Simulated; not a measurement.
## The 3-layer bismuthene (AB) under a gate

Wanted: Fermi level and gate voltage of the 3-layer bismuthene (AB) as it is charged.

Method: plane-wave DFT, PBE-D3(BJ), built-in PAW.

### 1. The starting structure

The cell holds 6 atoms: 6 Bi. Its edges and angles: a = 4.340 Å, b = 4.340 Å, c = 53.420 Å, α = 90.0°, β = 90.0°, γ = 120.0°. Regions: layer 1: bismuthene, 2 atoms (2 Bi); layer 2: bismuthene, 2 atoms (2 Bi); layer 3: bismuthene, 2 atoms (2 Bi). Vacuum lies along c.

### 2. Relaxation

The starting cell is a guess, so the in-plane lattice and the atoms are relaxed first, with the slab cut off from its images along the normal.

File input.yaml:

```yaml
crystal:
  lattice:
    - [4.34, 0.0, 0.0]
    - [-2.17, 3.7585502524, 0.0]
    - [0.0, 0.0, 53.4199999972]
  atoms:
    - { symbol: Bi, position: [0.6666666667, 0.3333333333, 0.3949831524] }
    - { symbol: Bi, position: [0.3333333333, 0.6666666667, 0.4275552228] }
    - { symbol: Bi, position: [0.0, 0.0, 0.4837139648] }
    - { symbol: Bi, position: [0.6666666667, 0.3333333333, 0.5162860352] }
    - { symbol: Bi, position: [0.6666666667, 0.3333333333, 0.5724447772] }
    - { symbol: Bi, position: [0.3333333333, 0.6666666667, 0.6050168476] }
  periodic: [true, true, false]
kpoints:
  mp_grid: { grid: [12, 12, 1] }
hamiltonian:
  xc: pbe
  dispersion: d3bj
scf:
  occupations: { method: fermi_dirac, width: 0.05 }
  convergence: { dr2_threshold: 1.0e-09 }
relax:
  f_tol: 0.004
  max_steps: 90
  cell: {}
output:
  write_potential: true
  write_density: true
  volumetric_format: npy
```

Started as:

```console
$ dft run input.yaml --threads 4 --pin off --max-ram 12288MiB --backend cpu --events-out ev --progress --plain --runs-dir out
```

Numbers of over 12 decimals in the logs are rounded to 6 here.

Log:

```text
Warning: relax.cell: scf.convergence.dr2_threshold = 1e-9 eV is looser than the 1.33247936249e-10 eV advised for a relaxation that steers and ends on the stress (1e-10 eV for each atom of the cell: 6, times the square of relax.cell.stress_2d_tol = 0.05 N/m over 21.2 Å (the atoms' height at the walk's start and 5 Å past either face), 2.356e-2 GPa, over a crystal's default 0.05). What an SCF threshold leaves in a stress goes as its square root, and in the free energy as the threshold itself, and one threshold admits the most on a small cell: [figures from the program's tests cut] Set scf.convergence.dr2_threshold to 1.33247936249e-10 eV or tighter. [rest of the remark cut]
Engine: dft, aarch64-unknown-linux-gnu
Pseudopotentials: kind: paw
Pseudopotential: Bi, paw, valence charge 15, recommended cutoff 420 eV (normal), Bi.paw
Functional definition: PBE
  parameter kappa = 0.804
  parameter beta = 0.066725
  exchange = pbe_x(kappa = kappa, mu = beta*pi^2/3)
  correlation = pbe_c(beta = beta)
Crystal: 6 atoms, lattice volume = 871.393 Å³
Basis set: ecut = 420 eV, 17165 PW (Γ), exchange–correlation on 60×60×720 points (8 copies of the dense FFT grid, shifted against one another)
Bands: 54, of which v1, the nominal top of the filled ones, is band 45 counted from 1 (44 counted from 0)
Symmetry: 6 space group operations
Space group: P3m1 (ITA 156), of the structure as read, at distance tolerance 9.6e-5 Å
k-points: 19 of 144 (time reversal used)
Non-local potential: Bi, projectors of the file, l = 0: 2, l = 1: 2, l = 2: 2, l = 3: 2
PAW form: soft (Blöchl's): semilocal exchange-correlation on the pseudo side does not see the compensation charge
PAW one-centre angular grid: Bi, 590 points (default); XC on 64 Gauss nodes
Initial density: superposition of atomic densities (neutral atoms: chi_scale 0, normalization atom), corrected by the library's trained network
Initial wavefunctions: pseudopotential atomic-orbital guess
Functional: x = pbe(κ = 0.804, μ = 0.219515), c = pbe(β = 0.066725)
SCF iter   1: F=—  HF=-74380.476957 eV  |F-HF|=—  |Δ(HF+E_count)|=         —  Δρ=9.65e-4  dr2=1.65e-1  ethr=1.77e-3  ⟨swp⟩=17.1  Hψ=6733  notcnv=0  defer=6
preconditioner: auto → LDOS  [metal: Δε(μ)=0.099 eV  Ē_g=7.706 eV  σ=0.050 eV  W_gap=0.38  n_scr=120 (ndim 8)  ℏωp=6.9 eV  f_vac=0.712  D(μ)=1.50/eV (n_scr^D=8)  β→1.0]
SCF iter   2: F=—  HF=-74380.486930 eV  |F-HF|=—  |Δ(HF+E_count)|=   9.97e-3  Δρ=1.35e-3  dr2=2.05e-1  ethr=1.84e-4  ⟨swp⟩=4.9  Hψ=2452  notcnv=0  defer=27
SCF iter   3: F=—  HF=-74380.469856 eV  |F-HF|=—  |Δ(HF+E_count)|=   1.71e-2  Δρ=3.73e-4  dr2=1.09e-2  ethr=1.84e-4  ⟨swp⟩=2.1  Hψ=1196  notcnv=0  defer=27
SCF iter   4: F=—  HF=-74380.469146 eV  |F-HF|=—  |Δ(HF+E_count)|=   7.10e-4  Δρ=1.15e-4  dr2=9.06e-4  ethr=1.21e-5  ⟨swp⟩=3.1  Hψ=1693  notcnv=0  defer=27
SCF iter   5: F=—  HF=-74380.469053 eV  |F-HF|=—  |Δ(HF+E_count)|=   9.30e-5  Δρ=3.94e-5  dr2=3.25e-5  ethr=1.01e-6  ⟨swp⟩=3.1  Hψ=1951  notcnv=0  defer=27
SCF iter   6: F=—  HF=-74380.469083 eV  |F-HF|=—  |Δ(HF+E_count)|=   2.96e-5  Δρ=1.63e-5  dr2=5.93e-6  ethr=3.61e-8  ⟨swp⟩=2.9  Hψ=2063  notcnv=0  defer=27
SCF iter   7: F=—  HF=-74380.469320 eV  |F-HF|=—  |Δ(HF+E_count)|=   2.37e-4  Δρ=3.69e-6  dr2=3.52e-7  ethr=6.59e-9  ⟨swp⟩=2.5  Hψ=1969  notcnv=0  defer=27
SCF iter   8: F=—  HF=-74380.469320 eV  |F-HF|=—  |Δ(HF+E_count)|=   2.35e-7  Δρ=1.09e-6  dr2=3.63e-8  ethr=3.92e-10  ⟨swp⟩=3.1  Hψ=2121  notcnv=0  defer=27
SCF iter   9: F=—  HF=-74380.469320 eV  |F-HF|=—  |Δ(HF+E_count)|=   3.04e-8  Δρ=3.14e-7  dr2=1.59e-9  ethr=4.03e-11  ⟨swp⟩=2.4  Hψ=1761  notcnv=0  defer=27
SCF iter  10: F=-74380.469320 eV  HF=-74380.469320 eV  |F-HF|=7.86e-10  |Δ(HF+E_count)|=   5.57e-9  Δρ=9.95e-8  dr2=2.94e-10  ethr=1.11e-12  ⟨swp⟩=12.9  Hψ=8974  notcnv=0
SCF 1 converged in 10 iterations: F = -74380.469320 eV  dr2 = 2.94e-10
  greatest PAW one-centre occupation: 0.987 electrons in one spin orbital (limit 2), on the Bi atom at site 2 (counted from 0), in its partial waves of l = 2
relax step   1: F+E_penalty+E_count = -74380.46932042 eV  Δ(F+E_penalty+E_count) = +0.000e0 eV  max|allowed force component| = 1.275e0 eV/Å  Δτ_max = 0.0000 Å  P = -0.131 N/m  Ω = 871.393 Å³  fix = [c, alpha, beta]  reactions: c +0.000 N/m  (10 SCF iters, accepted)
Crystal: 6 atoms, lattice volume = 873.658 Å³
Basis set: ecut = 420 eV, 17189 PW (Γ), exchange–correlation on 60×60×720 points (8 copies of the dense FFT grid, shifted against one another)
Initial density: handed on by an earlier stage of this run
Initial wavefunctions: those handed on with the density
iter 1 solved again at ethr=7.66e-5 eV; its pass at ethr=3.10e-3 eV (dr2=6.90e-2 eV) is discarded
SCF iter   1: F=—  HF=-74380.733155 eV  |F-HF|=—  |Δ(HF+E_count)|=         —  Δρ=2.42e-3  dr2=6.76e-2  ethr=7.66e-5  ⟨swp⟩=2.9  Hψ=6098  notcnv=0
preconditioner: auto → LDOS  [metal: Δε(μ)=0.094 eV  Ē_g=7.705 eV  σ=0.050 eV  W_gap=0.41  n_scr=120 (ndim 8)  ℏωp=6.8 eV  f_vac=0.712  D(μ)=1.43/eV (n_scr^D=8)  β→1.0]
SCF iter   2: F=—  HF=-74380.738016 eV  |F-HF|=—  |Δ(HF+E_count)|=   4.86e-3  Δρ=1.02e-3  dr2=8.48e-2  ethr=7.52e-5  ⟨swp⟩=4.2  Hψ=2408  notcnv=0
SCF iter   3: F=—  HF=-74380.729407 eV  |F-HF|=—  |Δ(HF+E_count)|=   8.61e-3  Δρ=4.38e-4  dr2=1.29e-2  ethr=7.52e-5  ⟨swp⟩=2.9  Hψ=1466  notcnv=0
SCF iter   4: F=—  HF=-74380.728254 eV  |F-HF|=—  |Δ(HF+E_count)|=   1.15e-3  Δρ=1.41e-4  dr2=4.32e-4  ethr=1.43e-5  ⟨swp⟩=2.7  Hψ=1340  notcnv=0
SCF iter   5: F=—  HF=-74380.728147 eV  |F-HF|=—  |Δ(HF+E_count)|=   1.07e-4  Δρ=3.25e-5  dr2=5.03e-5  ethr=4.80e-7  ⟨swp⟩=2.9  Hψ=1998  notcnv=0
SCF iter   6: F=—  HF=-74380.728178 eV  |F-HF|=—  |Δ(HF+E_count)|=   3.16e-5  Δρ=1.60e-5  dr2=1.38e-5  ethr=5.58e-8  ⟨swp⟩=2.2  Hψ=1878  notcnv=0
SCF iter   7: F=—  HF=-74380.728187 eV  |F-HF|=—  |Δ(HF+E_count)|=   8.38e-6  Δρ=4.19e-6  dr2=4.96e-7  ethr=1.54e-8  ⟨swp⟩=2.8  Hψ=1975  notcnv=0
SCF iter   8: F=—  HF=-74380.728419 eV  |F-HF|=—  |Δ(HF+E_count)|=   2.32e-4  Δρ=1.29e-6  dr2=4.76e-8  ethr=5.51e-10  ⟨swp⟩=2.5  Hψ=1943  notcnv=0
SCF iter   9: F=—  HF=-74380.728419 eV  |F-HF|=—  |Δ(HF+E_count)|=   4.04e-8  Δρ=4.04e-7  dr2=3.12e-9  ethr=5.29e-11  ⟨swp⟩=2.8  Hψ=1630  notcnv=0
SCF iter  10: F=-74380.728419 eV  HF=-74380.728419 eV  |F-HF|=4.05e-9  |Δ(HF+E_count)|=   1.07e-8  Δρ=1.67e-7  dr2=4.49e-10  ethr=1.11e-12  ⟨swp⟩=12.2  Hψ=8199  notcnv=0
SCF 2 converged in 10 iterations: F = -74380.728419 eV  dr2 = 4.49e-10
[...]
SCF iter   9: F=—  HF=-74380.792281 eV  |F-HF|=—  |Δ(HF+E_count)|=   3.03e-8  Δρ=3.26e-7  dr2=3.05e-9  ethr=4.68e-11  ⟨swp⟩=2.5  Hψ=1643  notcnv=0
SCF iter  10: F=-74380.792281 eV  HF=-74380.792281 eV  |F-HF|=2.10e-9  |Δ(HF+E_count)|=   5.54e-9  Δρ=1.15e-7  dr2=1.93e-10  ethr=1.11e-12  ⟨swp⟩=11.7  Hψ=8011  notcnv=0
SCF 3 converged in 10 iterations: F = -74380.792281 eV  dr2 = 1.93e-10
relax step   3: F+E_penalty+E_count = -74380.79228054 eV  Δ(F+E_penalty+E_count) = -6.386e-2 eV  max|allowed force component| = 1.503e-1 eV/Å  Δτ_max = 0.1295 Å  P = +0.203 N/m  Ω = 873.578 Å³  energy of the carried Pulay correction = -9.670e-5 eV  fix = [c, alpha, beta]  reactions: c +0.000 N/m  (10 SCF iters, accepted)
[...]
relax step   4: F+E_penalty+E_count = -74380.80054940 eV  Δ(F+E_penalty+E_count) = -8.269e-3 eV  max|allowed force component| = 8.236e-2 eV/Å  Δτ_max = 0.1631 Å  P = -0.106 N/m  Ω = 890.284 Å³  energy of the carried Pulay correction = -8.281e-4 eV  fix = [c, alpha, beta]  reactions: c -0.000 N/m  (10 SCF iters, accepted)
[...]
relax step   5: F+E_penalty+E_count = -74380.80568829 eV  Δ(F+E_penalty+E_count) = -5.139e-3 eV  max|allowed force component| = 4.400e-2 eV/Å  Δτ_max = 0.0806 Å  P = -0.039 N/m  Ω = 882.965 Å³  energy of the carried Pulay correction = -5.094e-4 eV  fix = [c, alpha, beta]  reactions: c -0.000 N/m  (9 SCF iters, accepted)
[...]
relax step   6: F+E_penalty+E_count = -74380.80636623 eV  Δ(F+E_penalty+E_count) = -6.779e-4 eV  max|allowed force component| = 6.906e-3 eV/Å  Δτ_max = 0.0174 Å  P = +0.013 N/m  Ω = 882.785 Å³  energy of the carried Pulay correction = -5.015e-4 eV  fix = [c, alpha, beta]  reactions: c +0.000 N/m  (8 SCF iters, accepted)
[...]
relax step   7: F+E_penalty+E_count = -74380.80640545 eV  Δ(F+E_penalty+E_count) = -3.922e-5 eV  max|allowed force component| = 1.162e-2 eV/Å  Δτ_max = 0.0100 Å  P = -0.014 N/m  Ω = 882.740 Å³  energy of the carried Pulay correction = -4.995e-4 eV  fix = [c, alpha, beta]  reactions: c -0.000 N/m  (7 SCF iters, accepted)
[...]
relax step   8: F+E_penalty+E_count = -74380.80641673 eV  Δ(F+E_penalty+E_count) = -1.129e-5 eV  max|allowed force component| = 1.166e-3 eV/Å  Δτ_max = 0.0014 Å  P = +0.001 N/m  Ω = 882.737 Å³  energy of the carried Pulay correction = -4.994e-4 eV  fix = [c, alpha, beta]  reactions: c +0.000 N/m  (6 SCF iters, accepted)
Initial wavefunctions: pseudopotential atomic-orbital guess (no wavefunctions were taken with the density)
iter 1 solved again at ethr=3.93e-7 eV; its pass at ethr=3.10e-3 eV (dr2=3.53e-4 eV) is discarded
SCF iter   1: F=—  HF=-74380.804142 eV  |F-HF|=—  |Δ(HF+E_count)|=         —  Δρ=4.88e-5  dr2=6.67e-7  ethr=3.93e-7  ⟨swp⟩=5.8  Hψ=10543  notcnv=0
preconditioner: auto → LDOS  [metal: Δε(μ)=0.009 eV  Ē_g=7.716 eV  σ=0.050 eV  W_gap=0.04  n_scr=120 (ndim 8)  ℏωp=6.8 eV  f_vac=0.714  D(μ)=1.37/eV (n_scr^D=8)  β→1.0]
SCF iter   2: F=—  HF=-74380.806913 eV  |F-HF|=—  |Δ(HF+E_count)|=   2.77e-3  Δρ=2.26e-6  dr2=3.71e-7  ethr=7.42e-10  ⟨swp⟩=4.5  Hψ=3249  notcnv=0
SCF iter   3: F=—  HF=-74380.806903 eV  |F-HF|=—  |Δ(HF+E_count)|=   9.23e-6  Δρ=2.00e-6  dr2=2.24e-7  ethr=4.12e-10  ⟨swp⟩=3.6  Hψ=2087  notcnv=0
SCF iter   4: F=—  HF=-74380.806912 eV  |F-HF|=—  |Δ(HF+E_count)|=   8.98e-6  Δρ=5.34e-7  dr2=1.28e-8  ethr=2.49e-10  ⟨swp⟩=2.1  Hψ=1212  notcnv=0
SCF iter   5: F=-74380.806913 eV  HF=-74380.806912 eV  |F-HF|=8.15e-8  |Δ(HF+E_count)|=   1.06e-7  Δρ=1.86e-7  dr2=8.60e-10  ethr=1.11e-12  ⟨swp⟩=15.7  Hψ=10424  notcnv=0
SCF 9 converged in 5 iterations: F = -74380.806913 eV  dr2 = 8.60e-10
relax step   9: F+E_penalty+E_count = -74380.80691258 eV  Δ(F+E_penalty+E_count) = -4.958e-4 eV  max|allowed force component| = 1.147e-3 eV/Å  Δτ_max = 0.0000 Å  P = -0.000 N/m  Ω = 882.737 Å³  fix = [c, alpha, beta]  reactions: c -0.000 N/m  stress off target by 2.26e-4 N/m on what of the cell is left free  SCF on the basis re-selected at this cell (its energy is not comparable with the rows above)  (5 SCF iters)
basis re-selected at this cell: Δ(F+E_penalty+E_count) = -4.958e-4 eV, ΔP = -0.001 N/m vs the last step (what re-selecting the basis moved, of the pressure what is left beyond the Pulay correction that the steps carried, after the strain that the cell walked since its last selection, with what the two solves' SCF thresholds leave and, on support functions, any second-order correction that the steps lacked; it is no m [...]
WARN: The output density's exchange-correlation potential varies sharply where the density is thin. Do not read a vacuum level from v_tot or v_xc, or from such a field of the output density. On a cell that repeats whose density bears no net charge and no dipole along the vacuum's axis use v_es (v_loc + v_h of the components); under efield.dipole_correction with no amplitude use v_es + v_field, which holds any externa [...]
SCF converged after 5 iterations
Free energy (F): -74380.806913 eV
Harris-Foulkes:  -74380.806912 eV  (|F-HF|=8.15e-8)
Internal energy: -74380.796724 eV  (E = F + TS)
E sigma→0 (E₀):  -74380.801818 eV
Entropy (-TS):   -0.010189 eV (-1.698 meV/atom)
Fermi energy:    -3.764802 eV
--- Per-component energies (eV) ---
  E_band       = -1882.661823
  E_kinetic    = 1814.506989
  E_local      = -398631.378011  (includes V_loc(G=0)·N_el)
  E_nonlocal   = 3355.685635
  E_hartree    = 197078.696430
  E_xc         = -905.498267
  E_vxc        = -862.522076  (∫ρ·V_xc dr)
  E_paw        = -63979.266195  (= ΣΔE_a)
  E_vpaw       = -1716.338895  (= ΣTr[D̂ρ^β])
  E_aug_tail   = -0.002610  (compensation charges beyond the density's cutoff)
  E_ewald      = 186888.478772
  E_disp       = -2.019467  (pairwise vdW)
  E_smearing   = -0.010189  (= −TS)
  E_closure    = 0.000000  (closes the sum)
  Σ components = -74380.806913   (vs F -74380.806913, Δ=0.00e0)
--- Forces (eV/Å), atoms counted from 1 ---
  atom   1  Bi     0.00000000    -0.00000000    -0.00009999
  atom   2  Bi     0.00000000     0.00000000    -0.00000806
  atom   3  Bi     0.00000000    -0.00000000     0.00029559
  atom   4  Bi     0.00000000     0.00000000    -0.00009301
  atom   5  Bi    -0.00000000     0.00000000    -0.00114637
  atom   6  Bi     0.00000000     0.00000000     0.00105498
  max |Σ_I F_I| component: 3.13e-6 eV/Å
--- 2D stress c σ (N/m, compression-positive) ---
       -0.000226      -0.000000      -0.000000
       -0.000000      -0.000226      -0.000000
       -0.000000      -0.000000      -0.000000
  P = ½ c Tr σ = -0.0002 N/m
--- Band table (eV; the first three rows and the last of 19) ---
  k-point 0: bands = [... 41 lower, -4.3631, -4.2286, -4.2286, -4.2021, -4.0188, -2.7631, -2.3050, -2.3050, ... 5 higher]
  k-point 1: bands = [... 41 lower, -4.4962, -4.4591, -4.3274, -3.7638, -3.3311, -2.8738, -2.3501, -2.1917, ... 5 higher]
  k-point 2: bands = [... 41 lower, -4.8184, -4.6642, -4.5930, -4.1602, -3.1918, -2.9012, -2.2596, -1.9948, ... 5 higher]
  k-point 18: bands = [... 41 lower, -6.2803, -6.1263, -6.0371, -5.4024, -3.1141, -2.9004, -2.5429, -2.1858, ... 5 higher]
  the weakly bound empty levels are not read free of the cell's end (no_gap_told)
--- Relaxed structure (8 steps of the walk, 8 accepted, 1 SCFs on fresh bases) ---
  F+E_penalty+E_count = -74380.80691258 eV   max|allowed force component| = 1.147e-3 eV/Å   (the final SCF, on the basis selected at the relaxed cell)
  cell:  # Å, volume = 882.7366 Å³
    - [4.368158, 0.0, 0]
    - [-2.184079, 3.782936, 0]
    - [0, 0, 53.4199999972]
  atoms:
    - { symbol: Bi, position: [0.666667, 0.333333, 0.398867] }
    - { symbol: Bi, position: [0.333333, 0.666667, 0.430776] }
    - { symbol: Bi, position: [-2.4671622769088904e-17, -1.850371707681668e-17, 0.477396] }
    - { symbol: Bi, position: [0.666667, 0.333333, 0.509249] }
    - { symbol: Bi, position: [0.666667, 0.333333, 0.575879] }
    - { symbol: Bi, position: [0.333333, 0.666667, 0.607833] }
```

Wall time 4.2 min (4 threads of Arm Neoverse V1, shared host); peak memory 1.7 GiB; 17 min of CPU time.

Relaxation path:

```tsv
step	energy less that of the first step (eV)	largest force component (eV/Å)	volume (Å³)
1	0.0000	1.2752	871.39
2	-0.2591	0.3933	873.66
3	-0.3230	0.1503	873.58
4	-0.3312	0.0824	890.28
5	-0.3364	0.0440	882.96
6	-0.3370	0.0069	882.78
7	-0.3371	0.0116	882.74
8	-0.3371	0.0012	882.74
9*	-0.3376	0.0011	882.74
```

Relaxation steps marked * repeat the geometry before them on a plane-wave basis chosen anew for their cell, so energy and pressure can jump there.

Forces are held to the 6 operations that the run works with; a distortion that breaks them can't arise in this run.

```tsv
cell as run	before	after	change
a (Å)	4.340	4.368	+0.6 %
b (Å)	4.340	4.368	+0.6 %
```

The atoms that moved most (Å, along periodic axes as changes of fractional coordinates times the final cell, across vacuum about the mean position):

```tsv
atom	dx	dy	dz	length
Bi4	0.000	0.000	-0.376	0.376
Bi3	0.000	0.000	-0.338	0.338
Bi1	0.000	0.000	0.207	0.207
Bi5	0.000	0.000	0.183	0.183
Bi2	0.000	0.000	0.172	0.172
Bi6	0.000	0.000	0.150	0.150
```

Numbers from this step:

| Property | Result |
| --- | --- |
| energy at zero smearing | -74380.8018 eV |

The lattice constant a goes from 4.340 to 4.368 Å.

[end of part 1 of 3]

[Logs are printed without paths, hosts, clocks, repeated set-up lines and the standing remarks that a program may print on its own settings, such as how far it seeks lower states.]

[Hosts, paths, dates, database ids (printed as entryN), source tags and the programs' standing remarks are cut or masked in the printed files.]

[Maps of the electrostatic potential energy from the program leave out the sawtooth potential of an applied field or a dipole correction, so their vacuum need not be flat; planar profiles and work functions include it.]
